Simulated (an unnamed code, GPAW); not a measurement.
# LiTaO2 (model structure): optical spectrum from first principles, part 2 of 3

Aim: the dielectric function of LiTaO2 (model structure), and the optical constants that follow from it. The cell was made here by substitution or stacking, whether or not such a phase is known. It was built so: All V replaced by Ta in the R-3m structure of LiVO2. The cell is first relaxed with the unnamed code.

GPAW 26.7.0; DFT, LDA, plane-wave PAW (GPAW data sets), scalar-relativistic, RPA, optical limit.

So far: Set-up; Relaxation.

### Step 3. Ground state

First the ground state: is it a metal or has it a gap?

This step: DFT, LDA, plane-wave PAW (GPAW data sets), scalar-relativistic, ground state (GPAW 26.7.0).

gs.py

```python
from ase import Atoms
from ase.dft.bandgap import bandgap
from gpaw import GPAW, PW, FermiDirac

atoms = Atoms(['Ta', 'O', 'O', 'Li'],
              cell=[[1.408218600197, 0.813035386029, 5.271343371289],
                    [-1.408218600197, 0.813035386029, 5.271343371289],
                    [0.000000000000, -1.626070777676, 5.271343370422]],
              scaled_positions=[[0.500000000000, 0.500000000000, 0.500000000000],
                                [0.745595575700, 0.745595575700, 0.745595575700],
                                [0.254404424300, 0.254404424300, 0.254404424300],
                                [0.000000000000, 0.000000000000, 0.000000000000]],
              pbc=[True, True, True])
atoms.calc = GPAW(mode=PW(500), xc='LDA', kpts={'size': (9, 9, 9), 'gamma': True},
                  occupations=FermiDirac(0.05), maxiter=150, txt='gs.txt')
print('energy (eV)', atoms.get_potential_energy())
print('Fermi level (eV)', atoms.calc.get_fermi_level())
print('valence electrons', atoms.calc.get_number_of_electrons())
print('gap (eV)', bandgap(atoms.calc, output=None)[0])
print('direct gap (eV)', bandgap(atoms.calc, direct=True, output=None)[0])
atoms.calc.write('gs.gpw')
```

Run with:

```sh
OMP_NUM_THREADS=1 python gs.py
```

Numbers of over 12 decimals in the logs are rounded to 6 here.

Log:

```text
__  _  _
 | _ |_)|_||  |
 |__||  | ||/\| - 26.7.0

Versions:
  Python: 3.12.14
  ASE:    3.29.0
  Numpy:  2.5.5
  Scipy:  1.18.1
  Libxc:  7.0.0

Input parameters:
  mode=PW(ecut=500.0),
  kpts=MonkhorstPack(size=(9, 9, 9), gamma=True),
  maxiter=150,
  occupations=Occupations(name='fermi-dirac', width=0.05, fixmagmom=False),
  xc=XC(name='LDA')

Diagonalizing LCAO Hamiltonian
Converting LCAO to pw mode

       O

       Ta

       O

       Li

Atoms  # Å, Bohr magnetons
|   | symbol |        x |         y |         z |    initial magnetic moments |
| 0 |     Ta | 0.000000 | -0.000000 |  7.907015 | ( 0.0000,  0.0000,  0.0000) |
| 1 |      O | 0.000000 | -0.000000 | 11.790871 | ( 0.0000,  0.0000,  0.0000) |
| 2 |      O | 0.000000 | -0.000000 |  4.023159 | ( 0.0000,  0.0000,  0.0000) |
| 3 |     Li | 0.000000 |  0.000000 |  0.000000 | ( 0.0000,  0.0000,  0.0000) |

Unit cell  # Å
| periodic |         x |         y |        z |  lengths |    angles |
|      yes |  1.408219 |  0.813035 | 5.271343 | 5.516445 | 29.579935 |
|      yes | -1.408219 |  0.813035 | 5.271343 | 5.516445 | 29.579935 |
|      yes |  0.000000 | -1.626071 | 5.271343 | 5.516445 | 29.579935 |

Number of symmetries: 12
Symmetry operations  # r_c * U_cc + t_c -> r_c
|    | kind |            matrix            |
|  0 |  E   |  1, 0, 0,  0, 1, 0,  0, 0, 1 |
|  1 |  σ   |  1, 0, 0,  0, 0, 1,  0, 1, 0 |
|  2 |  σ   |  0, 1, 0,  1, 0, 0,  0, 0, 1 |
|  3 |  C3  |  0, 1, 0,  0, 0, 1,  1, 0, 0 |
|  4 |  C3  |  0, 0, 1,  1, 0, 0,  0, 1, 0 |
|  5 |  σ   |  0, 0, 1,  0, 1, 0,  1, 0, 0 |
|  6 |  C2  |  0, 0,-1,  0,-1, 0, -1, 0, 0 |
|  7 |  S6  |  0, 0,-1, -1, 0, 0,  0,-1, 0 |
|  8 |  S6  |  0,-1, 0,  0, 0,-1, -1, 0, 0 |
|  9 |  C2  |  0,-1, 0, -1, 0, 0,  0, 0,-1 |
| 10 |  C2  | -1, 0, 0,  0, 0,-1,  0,-1, 0 |
| 11 |  i   | -1, 0, 0,  0,-1, 0,  0, 0,-1 |

BZ-sampling:
  Number of BZ points: 729
  Number of IBZ points: 85

  Monkhorst-Pack size: [9, 9, 9]
  Monkhorst-Pack shift: [0, 0, 0]

K-points  # in reciprocal-cell coordinates
|     |                                coordinates |     weight |
|   0 | (  0.00000000,   0.00000000,   0.00000000) | 0.00137174 |
|   1 | (  0.11111111,   0.00000000,  -0.11111111) | 0.00823045 |
|   2 | (  0.11111111,   0.00000000,   0.00000000) | 0.00823045 |
|   3 | (  0.11111111,   0.11111111,  -0.11111111) | 0.00823045 |
|   4 | (  0.11111111,   0.11111111,   0.00000000) | 0.00823045 |
|   5 | (  0.11111111,   0.11111111,   0.11111111) | 0.00274348 |
|   6 | (  0.22222222,  -0.11111111,  -0.11111111) | 0.00823045 |
|   7 | (  0.22222222,   0.00000000,  -0.22222222) | 0.00823045 |
|   8 | (  0.22222222,   0.00000000,  -0.11111111) | 0.01646091 |
|   9 | (  0.22222222,   0.00000000,   0.00000000) | 0.00823045 |
| ... |                                            |            |
|  84 | (  0.44444444,   0.44444444,   0.44444444) | 0.00274348 |

Plane wave coefficients: 932
Cutoff: 500.0 eV

Spin-components: 1 (collinear spins)
Bands:           20
Projectors:      19
Spin-degeneracy: 2
Datatype:        complex128

Parallelization:
  kpt:    1
  domain: 1
  band:   1

Density:
  Valence electrons: 26.0
  Components: 1
  Grid points: [30 30 30]
  Charge: 0.0  # |e|

Potential:
  Grid points: [30 30 30]

species:
  Ta:
    name:    Tantalum
    id:
    Z:       73.0
    valence: 13
    core:    60
    charge:  0.0  # [|e|]
    compensation charges:
      type: gauss
      rc: 0.42  # [Å]
      lmax: 2
    cutoffs:
      filter: 2.36  # [Å]
      core: 3.45  # [Å]
    projectors
    | kind |    occ | energy [eV] | rcut [Å] |
    |   5s |  2.000 |     -72.979 |    1.365 |
    |   6s |  2.000 |      -5.599 |    1.365 |
    |   5p |  6.000 |     -39.590 |    1.349 |
    |   6p |  0.000 |      -1.483 |    1.349 |
    |   5d |  3.000 |      -3.794 |    1.307 |
    |    d |        |      23.417 |    1.307 |

    Using partial waves for Ta as LCAO basis

  O:
    name:    Oxygen
    id:
    Z:       8.0
    valence: 6
    core:    2
    charge:  0.0  # [|e|]
    compensation charges:
      type: gauss
      rc: 0.21  # [Å]
      lmax: 2
    cutoffs:
      filter: 1.17  # [Å]
      core: 0.83  # [Å]
    projectors
    | kind |    occ | energy [eV] | rcut [Å] |
    |   2s |  2.000 |     -23.752 |    0.688 |
    |   2p |  4.000 |      -9.195 |    0.598 |
    |    s |        |       3.459 |    0.688 |
    |    p |        |      18.016 |    0.598 |
    |    d |        |       0.000 |    0.619 |

    Using partial waves for O as LCAO basis

  Li:
    name:    Lithium
    id:
    Z:       3.0
    valence: 1
    core:    2
    charge:  0.0  # [|e|]
    compensation charges:
      type: gauss
      rc: 0.33  # [Å]
      lmax: 2
    cutoffs:
      filter: 1.91  # [Å]
      core: 2.55  # [Å]
    projectors
    | kind |    occ | energy [eV] | rcut [Å] |
    |   2s |  1.000 |      -2.874 |    1.058 |
    |   2p |  0.000 |      -1.126 |    1.058 |
    |    s |        |      24.338 |    1.058 |

    Using partial waves for Li as LCAO basis

Reference energy: -428177.744514  # eV

eigensolver:
  PPCG
  Converge bands: occupied
  niter=2

density mixing:
  MSR1-Mixer
  Pratt-step length: 0.05
  Maximum mixing coefficient: 0.75
  Old densities: 10
  SVD Regularization: 0.005
  Good broyden scale: 1.0
  Trust region scale: 1.0
  Backstep threshold: 4.0
  History deletion threshold: 6.0
  Fourier metric: weight=20.0, sigma=0.015

occupation numbers:
  Fermi-Dirac:
    width: 0.0500  # eV

poisson solver:
  ecut: 4000.0  # eV

xc functional:
  name: None

convergence criteria:
- Maximum [total energy] change in last 3 cyles: 0.0005 eV / valence electron
- Maximum integral of absolute [dens]ity change: 0.0001 electrons / valence electron
- Maximum integral of absolute [eigenst]ate change: 4e-08 eV^2 / valence electron
maximum number of iterations: 150

SCF iterations
|iter     |      energy | eigst |  dens |
|iter:   1||  -35.816064 | +0.06 |       |
|iter:   2||  -35.004231 | -1.84 | -0.94 |
|iter:   3||  -33.315508 | -0.84 | -1.01 |
|iter:   4||  -33.277502 | -2.20 | -1.57 |
|iter:   5||  -33.276238 | -2.97 | -1.78 |
|iter:   6||  -33.275481c| -3.71 | -2.39 |
|iter:   7||  -33.275514c| -5.18 | -3.14 |
|iter:   8||  -33.275517c| -6.85 | -3.78 |
|iter:   9||  -33.275518c| -7.87c| -4.28c|

Converged in 9 steps
Energy contributions relative to reference atoms: (reference = -428177.744514)

Energy contributions:
  Kinetic:          32.137967
  Coulomb:         -30.990336
  Zero:             -0.186039
  External:          0.000000
  Xc:              -34.234145
  Entropy:          -0.005929
  Spinorbit:         0.000000
  ----------------------------
  Free energy:     -33.278482
  Extrapolated:    -33.275518

dipole moment: (0.000000, 0.000000, -9.092110)  # |e|*Ang

Fermi level: 9.999
Eigenvalues  # (at kpt = [0.000, 0.000, 0.000])
| band index |      eig [eV] | occ [0-2] |
|          0 |       -58.515 |     2.000 |
|        ... |               |           |
|          5 |        -9.132 |     2.000 |
|          6 |         1.207 |     2.000 |
|          7 |         4.736 |     2.000 |
|          8 |         4.736 |     2.000 |
|          9 |         5.801 |     2.000 |
|         10 |         6.659 |     2.000 |
|         11 |         6.659 |     2.000 |
|         12 |         9.007 |     2.000 |
|         13 |        10.774 |     0.000 |
|         14 |        10.774 |     0.000 |
|         15 |        13.341 |     0.000 |
|         16 |        14.606 |     0.000 |
|         17 |        14.606 |     0.000 |
|         18 |        16.160 |     0.000 |
|         19 |        21.172 |     0.000 |

No gap
No difference between direct/indirect transitions

--- standard output ---
energy (eV) -33.275518
Fermi level (eV) 9.998967
valence electrons 26.0
gap (eV) 0.0
direct gap (eV) 0.0
```

Numbers from this step:

| Quantity | Value |
| --- | --- |
| energy | -33.28 eV |
| Fermi energy | 9.999 eV |
| electrons | 26 |

There are states at the Fermi level within the smearing, so the occupations stay smeared and the carriers get a Drude term.

### Step 4. Bands for the response

The response needs many more empty bands than the density does.

This step: DFT, LDA, plane-wave PAW (GPAW data sets), scalar-relativistic, bands at fixed density (GPAW 26.7.0).

nscf.py

```python
from ase.dft.bandgap import bandgap
from gpaw import GPAW, FermiDirac

calc = GPAW('gs.gpw').fixed_density(kpts={'size': (14, 14, 14), 'gamma': True}, nbands=39, convergence={'bands': 33},
                                    occupations=FermiDirac(0.05), txt='nscf.txt')
print('gap (eV)', bandgap(calc, output=None)[0])
print('direct gap (eV)', bandgap(calc, direct=True, output=None)[0])
print('top band over the Fermi level (eV)', min(calc.get_eigenvalues(kpt=k)[32] for k in range(len(calc.get_ibz_k_points()))) - calc.get_fermi_level())
calc.write('full.gpw', mode='all')
```

Run with:

```sh
OMP_NUM_THREADS=1 python nscf.py
```

Log:

```text
Diagonalizing LCAO Hamiltonian
Converting LCAO to pw mode
convergence criteria:
- Maximum integral of absolute [eigenst]ate change: 4e-08 eV^2 / valence electron
maximum number of iterations: 150

SCF iterations
|iter     |      energy | eigst |  dens |
|iter:   1||             | +2.94 |       |
|iter:   2||             | +1.30 |       |
|iter:   3||             | +0.37 |       |
|iter:   4||             | -0.52 |       |
|iter:   5||             | -1.26 |       |
|iter:   6||             | -2.02 |       |
|iter:   7||             | -2.72 |       |
|iter:   8||             | -3.50 |       |
|iter:   9||             | -4.28 |       |
|iter:  10||             | -5.11 |       |
|iter:  11||             | -5.96 |       |
|iter:  12||             | -6.81 |       |
|iter:  13||             | -7.45c|       |
SCF steps: 13
  __  _  _
 | _ |_)|_||  |
 |__||  | ||/\| - 26.7.0

Versions:
  Python: 3.12.14
  ASE:    3.29.0
  Numpy:  2.5.5
  Scipy:  1.18.1
  Libxc:  7.0.0

Input parameters:
  mode=PW(ecut=500.0),
  convergence={'bands': 33},
  gpts=array([30, 30, 30]),
  kpts=MonkhorstPack(size=(14, 14, 14), gamma=True),
  maxiter=150,
  nbands=39,
  occupations=Occupations(name='fermi-dirac', width=0.05, fixmagmom=False),
  parallel={},
  xc=XC(name='LDA')

--- standard output ---
gap (eV) 0.0
direct gap (eV) 0.0
top band over the Fermi level (eV) 26.672666
```

### Step 5. Dielectric function, RPA

Local fields let the induced charge screen the field inside the cell, which as a rule lowers ε, most along directions where the density is uneven.

This step: DFT, LDA, plane-wave PAW (GPAW data sets), scalar-relativistic, RPA, optical limit (GPAW 26.7.0).

df.py

```python
from gpaw.response.df import DielectricFunction

df = DielectricFunction('full.gpw', frequencies={'type': 'nonlinear', 'domega0': 0.03, 'omega2': 8},
                        ecut=80,
                        eta=0.15,
                        nbands=33,
                        rate=0.2,
                        txt='df.txt')
for direction in ['x', 'z']:
    df.get_dielectric_function(xc='RPA', direction=direction, filename=f'df_{direction}.csv')
```

Run with:

```sh
OMP_NUM_THREADS=1 python df.py
```

Log:

```text
Using integrator: PointIntegrator
NonLinearFrequencyDescriptor(from 0.000 to 100.485 eV, 541 points)
Nonperiodic BCs:  [False False False]
Using integrator: PointIntegrator
NonLinearFrequencyDescriptor(from 0.000 to 100.485 eV, 541 points)
Nonperiodic BCs:  [False False False]
Using integrator: PointIntegrator

Calculating chi0 body with:
    Ground state adapter containing:
    Number of spins: 1
    Number of kpoints: 2744
    Number of irreducible kpoints: 288
    Number of completely occupied states: 12
    Number of partially occupied states: 14

    Linear response parametrization:
    q_c: [0.0, 0.0, 0.0]
    Number of frequency points: 541
    Planewave cutoff: 80.0
    Number of bands: 33
    Number of planewaves: 49
    Broadening (eta): 0.15

Integrating chi0 body.

Symmetries of q_c:
    Direct symmetries (Uq -> q): 12
    Indirect symmetries (TUq -> q): 0
In total 12 allowed symmetries.

288 groups of equivalent kpoints. 89.504373% reduction.

Integral kind: spectral function

Calculating chi0 optical extensions with:
    Ground state adapter containing:
    Number of spins: 1
    Number of kpoints: 2744
    Number of irreducible kpoints: 288
    Number of completely occupied states: 12
    Number of partially occupied states: 14

    Linear response parametrization:
    Number of frequency points: 541
    Planewave cutoff: 80.0
    Number of bands: 33
    Number of planewaves: 49
    Broadening (eta): 0.15
Integrating chi0 head and wings.

Symmetries of q_c:
    Direct symmetries (Uq -> q): 12
    Indirect symmetries (TUq -> q): 0
In total 12 allowed symmetries.

288 groups of equivalent kpoints. 89.504373% reduction.

Integral kind: spectral function wings

Calculating drude chi0 with:
    Number of frequency points:541
    Plasma frequency decay rate: 0.2 eV

    Ground state adapter containing:
    Number of spins: 1
    Number of kpoints: 2744
    Number of irreducible kpoints: 288
    Number of completely occupied states: 12
    Number of partially occupied states: 14

Symmetries of q_c:
    Direct symmetries (Uq -> q): 12
    Indirect symmetries (TUq -> q): 0
In total 12 allowed symmetries.

288 groups of equivalent kpoints. 89.504373% reduction.

Integral kind: intraband
Plasma frequency:
[[2.66-0.j 0.  -0.j 0.  -0.j]
 [0.  -0.j 2.66-0.j 0.  -0.j]
 [0.  +0.j 0.  -0.j 0.44+0.j]]
```

Some rows of df_x.csv (energy; Re and Im without local fields; Re and Im with them):

```text
0.000000, 274.963028, -0.000000, 274.870145, -0.000000
0.460735, 32.156648, 124.355826, 32.108163, 124.354279
0.943989, -27.015022, 30.147403, -27.117817, 30.157952
1.451455, -13.378434, 14.362322, -13.476200, 14.396718
1.984998, -6.254450, 3.231078, -6.368083, 3.236447
2.546682, -1.543127, 2.263630, -1.656828, 2.274426
3.138794, 0.794015, 1.095963, 0.667180, 1.103385
3.763875, 2.946256, 1.148969, 2.793623, 1.134523
4.424758, 2.975237, 1.882377, 2.877898, 1.859955
5.124608, 3.341353, 1.396806, 3.223361, 1.392419
5.866977, 4.310073, 1.583361, 4.168088, 1.579926
6.655862, 5.505112, 2.347463, 5.360145, 2.328479
7.495775, 5.766023, 4.075243, 5.566451, 4.047649
8.391833, 4.109679, 6.693044, 3.943722, 6.550930
9.349861, 1.081428, 6.980176, 0.952652, 6.803178
10.376517, -1.478560, 5.662544, -1.439979, 5.516006
11.479449, -1.323509, 2.348146, -1.389325, 2.309428
12.667487, -0.331138, 1.674324, -0.442413, 1.627718
13.950874, 0.612200, 1.167757, 0.416477, 1.086896
```

(Continued in part 3 of 3.)

[Machine, clock and banner lines and Python warnings are left out of the logs.]

[Logs are printed without paths, hosts, clocks, repeated set-up lines and the standing remarks that a program may print on its own settings, such as how far it seeks lower states.]

[Hosts, paths, dates, database ids (printed as entryN), source tags and the programs' standing remarks are cut or masked in the printed files.]
